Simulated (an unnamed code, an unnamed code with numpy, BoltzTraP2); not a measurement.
# KLaSe2 (invented, started as CuAu-ordered zincblende): Seebeck coefficient, 300 K against p-type doping, fitted and tested on a withheld row

System: KLaSe2 (invented, started as CuAu-ordered zincblende), 1 K, 1 La and 2 Se in the cell, space group P-4m2. Cell as run: a = 4.667, b = 4.667, c = 7.676 Å, angles 90.0, 90.0, 90.0°, 4 atoms. From the study “Carriers in KLaSe2 (invented, started as CuAu-ordered zincblende)”.

Method: DFT PBEsol, scalar-relativistic, plane waves, PAW (unnamed code). Settings shared by all rows: cutoff 420 eV. Semilocal functionals usually give gaps that are too small, and light masses that are too light along with them. Spin–orbit coupling is left out, which can shift and split bands of the heavier elements. The structure was built on a prototype and is not known to exist; its stability against other structures was not tested.

Boltzmann transport in rigid bands with a constant relaxation time, without phonon drag. Mean of the diagonal.

The table, with one value held back:

```tsv
p-type doping (cm⁻³)	Seebeck coefficient, 300 K (μV/K)
1.000e17	?
1.000e18	671.8
3.000e18	577.1
1.000e19	473.5
3.000e19	379.3
1.000e20	277.2
3.000e20	187.4
1.000e21	102.0
```

**Question.** Choose a law, fit it, and give the withheld Seebeck coefficient, 300 K (p-type doping = 1.000e17 cm⁻³).

**Law.** For a non-degenerate semiconductor the Seebeck coefficient moves by (k/e) ln 10 = 198 μV/K for each decade of carriers, a straight line in log10 n. Only rows with |S| over 200 μV/K (a picked bound, near the onset of degeneracy) and past any maximum of |S| are used. In symbols, S = c0 + c1 log10 n, with Seebeck coefficient, 300 K in μV/K.

**Fit.** Least squares on 5 rows: the means are 18.9908 for log10 n and 475.78 for the value; the sums about the means are Sxx = 2.50063 and Sxy = -493.611. So c1 = Sxy/Sxx = -197.394 and c0 = 475.78 − c1 × 18.9908 = 4224.46.

```tsv
p-type doping (cm⁻³)	log10 n	computed	fit	computed − fit
1.000e18	18	671.8	671.37	0.43
3.000e18	18.477	577.1	577.21	-0.11
1.000e19	19	473.5	473.97	-0.47
3.000e19	19.477	379.3	379.82	-0.52
1.000e20	20	277.2	276.58	0.62
```

The slope is -197 μV/K a decade, 99 % of the non-degenerate 198.

**Prediction.** At p-type doping = 1.000e17 cm⁻³, log10 n = 17, so the law predicts 868.76 μV/K. The computed value is 870.2 μV/K, 1.44 above the prediction (0.2 % of it). The row lies beyond the fitted rows, so this is an extrapolation. The miss is 3.1 times the rms residual of the fit, 0.46.

Wall times in the study that this comes from, which may hold more runs than are used here (unnamed code, PBEsol, KLaSe2, 4 atoms, cutoff 420 eV), all on 2 threads of AMD EPYC 9R45 (Zen 5), shared host:

| run | k-mesh | dense mesh | runs | wall time |
| --- | --- | --- | --- | --- |
| SCF | 4×4×4 | – | 1 | 2.3 s |
| cell relaxation | 4×4×4 | – | 1 | 14 s |
| cell relaxation | 6×6×4 | – | 2 | 5.1 to 15 s each |
| SCF | 6×6×4 | – | 1 | 2.1 s |
| SCF, dense-mesh levels and bands, from a saved state | 6×6×4 | 12×12×8 | 1 | 10 s |
| SCF and states at listed k-points, from a saved state | 6×6×4 | – | 3 | 2.7 to 12 s each |

[Launcher and loader lines and one remark on files are left out of these logs.]

[Logs are printed without paths, hosts, clocks, repeated set-up lines and the standing remarks that a program may print on its own settings, such as how far it seeks lower states.]

[Hosts, paths, dates, database ids (printed as entryN), source tags and the programs' standing remarks are cut or masked in the printed files.]
